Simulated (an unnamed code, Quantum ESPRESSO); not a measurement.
# NaTlCl2 (invented, CuAu-ordered zincblende type): band edges in two programs, part 2 of 6

Aim: do two plane-wave programs agree on the gap, masses and deformation potentials of NaTlCl2 (invented, CuAu-ordered zincblende type)?

Quantum ESPRESSO 7.5 and the unnamed code; DFT LDA, scalar-relativistic, plane waves, GBRV ultrasoft pseudopotentials (the session's first sound run).

So far, gap on the ground-state mesh (eV): step 2 (ground state, Quantum ESPRESSO) 2.91.

## Step 3: Bands over the whole zone, Quantum ESPRESSO

Transport needs the bands over the whole zone. They are solved at fixed density on 14×14×10 points, with empty bands.

The input, nscf.in:

```
&control
  verbosity = 'high'
   calculation = 'nscf'
   prefix = 'x'
   outdir = './tmp'
   pseudo_dir = './pseudo'
/
&system
  nbnd = 28
   ibrav = 0
   nat = 4
   ntyp = 3
   ecutwfc = 45.0
   ecutrho = 270.0
   occupations = 'fixed'
/
&electrons
  diago_full_acc = .true.
  diago_thr_init = 1.0d-9
   conv_thr = 1.0d-12
   mixing_beta = 0.7
   electron_maxstep = 100
/
ATOMIC_SPECIES
 Na     22.9898  Na.upf
 Tl    204.3800  Tl.upf
 Cl     35.4500  Cl.upf
CELL_PARAMETERS angstrom
     4.550387703    0.000000000    0.000000000
     0.000000000    4.550387703    0.000000000
     0.000000000    0.000000000    6.443850544
ATOMIC_POSITIONS crystal
 Na     0.000000000   0.000000000   0.000000000
 Tl     0.500000000   0.500000000   0.500000000
 Cl     0.000000000   0.500000000   0.205896582
 Cl     0.500000000   0.000000000   0.794103418
K_POINTS automatic
 14 14 10 0 0 0
```

The run is started by

```bash
> OMP_NUM_THREADS=1 mpirun -n 4 pw.x -nk 4 -in nscf.in > nscf.out
```

Output:

```text
[banner, memory and clock lines left out]
Program PWSCF v.7.5

     Atomic positions and unit cell read from directory:
     ./tmp/x.save/

     Message from routine setup:
     using ibrav=0 with symmetry is DISCOURAGED, use correct ibrav instead

     G-vector sticks info

     bravais-lattice index     =            0
     lattice parameter (alat)  =       8.5990  a.u.
     unit-cell volume          =     900.4070 (a.u.)^3
     number of atoms/cell      =            4
     number of atomic types    =            3
     number of electrons       =        36.00
     number of Kohn-Sham states=           28
     kinetic-energy cutoff     =      45.0000  Ry
     charge density cutoff     =     270.0000  Ry
     Exchange-correlation=  SLA  PZ   NOGX NOGC
                           (   1   1   0   0   0   0   0)

     celldm(1)=   8.598987  celldm(2)=   0.000000  celldm(3)=   0.000000
     celldm(4)=   0.000000  celldm(5)=   0.000000  celldm(6)=   0.000000

     crystal axes: (cart. coord. in units of alat)
               a(1) = (   1.000000   0.000000   0.000000 )
               a(2) = (   0.000000   1.000000   0.000000 )
               a(3) = (   0.000000   0.000000   1.416110 )

     reciprocal axes: (cart. coord. in units 2 pi/alat)
               b(1) = (  1.000000  0.000000  0.000000 )
               b(2) = (  0.000000  1.000000  0.000000 )
               b(3) = (  0.000000  0.000000  0.706160 )

     PseudoPot. # 1 for Na read from file:
     ./pseudo/Na.upf
     Pseudo is Ultrasoft, Zval =  9.0
     Using radial grid of  819 points,  5 beta functions with:
                l(1) =   0
                l(2) =   0
                l(3) =   1
                l(4) =   1
                l(5) =   2
     Q(r) pseudized with  8 coefficients,  rinner =    1.250   1.250   1.250
                                                       1.250   1.250

     PseudoPot. # 2 for Tl read from file:
     ./pseudo/Tl.upf
     Pseudo is Ultrasoft + core correction, Zval = 13.0
     Using radial grid of  899 points,  6 beta functions with:
                l(1) =   0
                l(2) =   0
                l(3) =   1
                l(4) =   1
                l(5) =   2
                l(6) =   2
     Q(r) pseudized with  6 coefficients,  rinner =    1.100   1.100   1.100
                                                       1.100   1.100

     PseudoPot. # 3 for Cl read from file:
     ./pseudo/Cl.upf
     Pseudo is Ultrasoft + core correction, Zval =  7.0
     Using radial grid of  909 points,  6 beta functions with:
                l(1) =   0
                l(2) =   0
                l(3) =   1
                l(4) =   1
                l(5) =   2
                l(6) =   2
     Q(r) pseudized with  8 coefficients,  rinner =    1.300   1.300   1.300
                                                       1.300   1.300

     atomic species   valence    mass     pseudopotential
     Na                9.00    22.98980     Na( 1.00)
     Tl               13.00   204.38000     Tl( 1.00)
     Cl                7.00    35.45000     Cl( 1.00)

      8 Sym. Ops. (no inversion) found

   Cartesian axes

     site n.     atom                  positions (alat units)
         1        Na     tau(   1) = (   0.0000000   0.0000000   0.0000000  )
         2        Tl     tau(   2) = (   0.5000000   0.5000000   0.7080551  )
         3        Cl     tau(   3) = (   0.0000000   0.5000000   0.2915723  )
         4        Cl     tau(   4) = (   0.5000000   0.0000000   1.1245380  )

   Crystallographic axes

     site n.     atom                  positions (cryst. coord.)
         1        Na     tau(   1) = (  0.0000000  0.0000000  0.0000000  )
         2        Tl     tau(   2) = (  0.5000000  0.5000000  0.5000000  )
         3        Cl     tau(   3) = (  0.0000000  0.5000000  0.2058966  )
         4        Cl     tau(   4) = (  0.5000000  0.0000000  0.7941034  )

     number of k points=   216
                       cart. coord. in units 2pi/alat
        k(    1) = (   0.0000000   0.0000000   0.0000000), wk =   0.0010204
        k(    2) = (   0.0000000   0.0000000   0.0706160), wk =   0.0020408
        k(    3) = (   0.0000000   0.0000000   0.1412319), wk =   0.0020408
        k(    4) = (   0.0000000   0.0000000   0.2118479), wk =   0.0020408
        k(    5) = (   0.0000000   0.0000000   0.2824639), wk =   0.0020408
        k(    6) = (   0.0000000   0.0000000  -0.3530799), wk =   0.0010204
        [...]

                       cryst. coord.
        k(    1) = (   0.0000000   0.0000000   0.0000000), wk =   0.0010204
        k(    2) = (   0.0000000   0.0000000   0.1000000), wk =   0.0020408
        k(    3) = (   0.0000000   0.0000000   0.2000000), wk =   0.0020408
        k(    4) = (   0.0000000   0.0000000   0.3000000), wk =   0.0020408
        k(    5) = (   0.0000000   0.0000000   0.4000000), wk =   0.0020408
        k(    6) = (   0.0000000   0.0000000  -0.5000000), wk =   0.0010204
        [...]

     Dense  grid:    67475 G-vectors     FFT dimensions: (  45,  45,  64)

     Smooth grid:    36629 G-vectors     FFT dimensions: (  40,  40,  54)

     The potential is recalculated from file :
     ./tmp/x.save/charge-density

     negative rho (up, down):  7.511E-02 0.000E+00
     Starting wfcs are   22 randomized atomic wfcs +    6 random wfcs

     Band Structure Calculation
     Davidson diagonalization with overlap

     Computing kpt #:     1  of    54 on this pool

     Computing kpt #:     2  of    54 on this pool

     Computing kpt #:     3  of    54 on this pool

     Computing kpt #:     4  of    54 on this pool

     Computing kpt #:     5  of    54 on this pool

     Computing kpt #:     6  of    54 on this pool

     Computing kpt #:     7  of    54 on this pool

     Computing kpt #:     8  of    54 on this pool

     Computing kpt #:     9  of    54 on this pool

     Computing kpt #:    10  of    54 on this pool

     Computing kpt #:    11  of    54 on this pool

     Computing kpt #:    12  of    54 on this pool

     Computing kpt #:    13  of    54 on this pool

     Computing kpt #:    14  of    54 on this pool

     Computing kpt #:    15  of    54 on this pool

     Computing kpt #:    16  of    54 on this pool

[...]
Computing kpt #:    47  of    54 on this pool

     Computing kpt #:    48  of    54 on this pool
     c_bands:  1 eigenvalues not converged

     Computing kpt #:    49  of    54 on this pool

     Computing kpt #:    50  of    54 on this pool

     Computing kpt #:    51  of    54 on this pool

     Computing kpt #:    52  of    54 on this pool

     Computing kpt #:    53  of    54 on this pool

     Computing kpt #:    54  of    54 on this pool

     ethr =  1.00E-09,  avg # of iterations = 61.3

     End of band structure calculation

          k = 0.0000 0.0000 0.0000 (  4551 PWs)   bands (ev):

   -48.0748 -20.6058 -20.5839 -20.5839 -12.2193 -12.0316  -8.0865  -8.0794
    -8.0794  -8.0537  -8.0392  -3.1582  -0.6428  -0.6428  -0.2936  -0.1107
    -0.1107   0.3151   5.1721   6.3240   7.0097   7.0097   8.7902   8.8612
    11.7468  11.7468  11.9404  12.1661

          k = 0.0000 0.0000 0.0706 (  4578 PWs)   bands (ev):

   -48.0748 -20.6058 -20.5839 -20.5839 -12.2157 -12.0352  -8.0873  -8.0795
    -8.0795  -8.0538  -8.0392  -3.1583  -0.6309  -0.6309  -0.3679  -0.1242
    -0.1242   0.4177   5.1004   6.3957   7.0115   7.0115   8.6314   8.9747
    11.6845  11.6845  11.8086  12.1786

          k = 0.0000 0.0000 0.1412 (  4602 PWs)   bands (ev):

   -48.0748 -20.6058 -20.5839 -20.5839 -12.2053 -12.0454  -8.0893  -8.0797
    -8.0797  -8.0538  -8.0389  -3.1587  -0.5963  -0.5963  -0.5047  -0.1629
    -0.1629   0.6323   4.9228   6.5806   7.0165   7.0165   8.4744   8.9915
    11.4466  11.5403  11.5403  12.2132

          k = 0.0000 0.0000 0.2118 (  4578 PWs)   bands (ev):

   -48.0748 -20.6058 -20.5839 -20.5839 -12.1903 -12.0601  -8.0917  -8.0799
    -8.0799  -8.0538  -8.0386  -3.1591  -0.6252  -0.5425  -0.5425  -0.2217
    -0.2217   0.8576   4.7114   6.8280   7.0228   7.0228   8.3292   8.9498
    10.8563  11.3884  11.3884  12.2609

     [... levels at further points cut ...]
          k =-0.5000-0.5000-0.3531 (  4536 PWs)   bands (ev):

   -48.0746 -20.6024 -20.5920 -20.5920 -12.0477 -12.0477  -8.0906  -8.0590
    -8.0151  -7.9973  -7.9973  -3.1603  -1.1803  -1.0396  -0.7276  -0.7276
    -0.5747   1.5640   5.4621   5.4621   7.9813   8.0774   8.3759   8.3759
     9.5318   9.8438  11.8696  13.7131

     highest occupied, lowest unoccupied level (ev):     1.5640    4.4730

     XML data file, pseudopotentials, collected wavefunctions
```

Numbers from this step:

```yaml
gap_on_the_band_mesh: 2.909 eV
```

[end of part 2 of 6]

[Launcher and loader lines and one remark on files are left out of these logs.]

[Logs are printed without paths, hosts, clocks, repeated set-up lines and the standing remarks that a program may print on its own settings, such as how far it seeks lower states.]

[Hosts, paths, dates, database ids (printed as entryN), source tags and the programs' standing remarks are cut or masked in the printed files.]
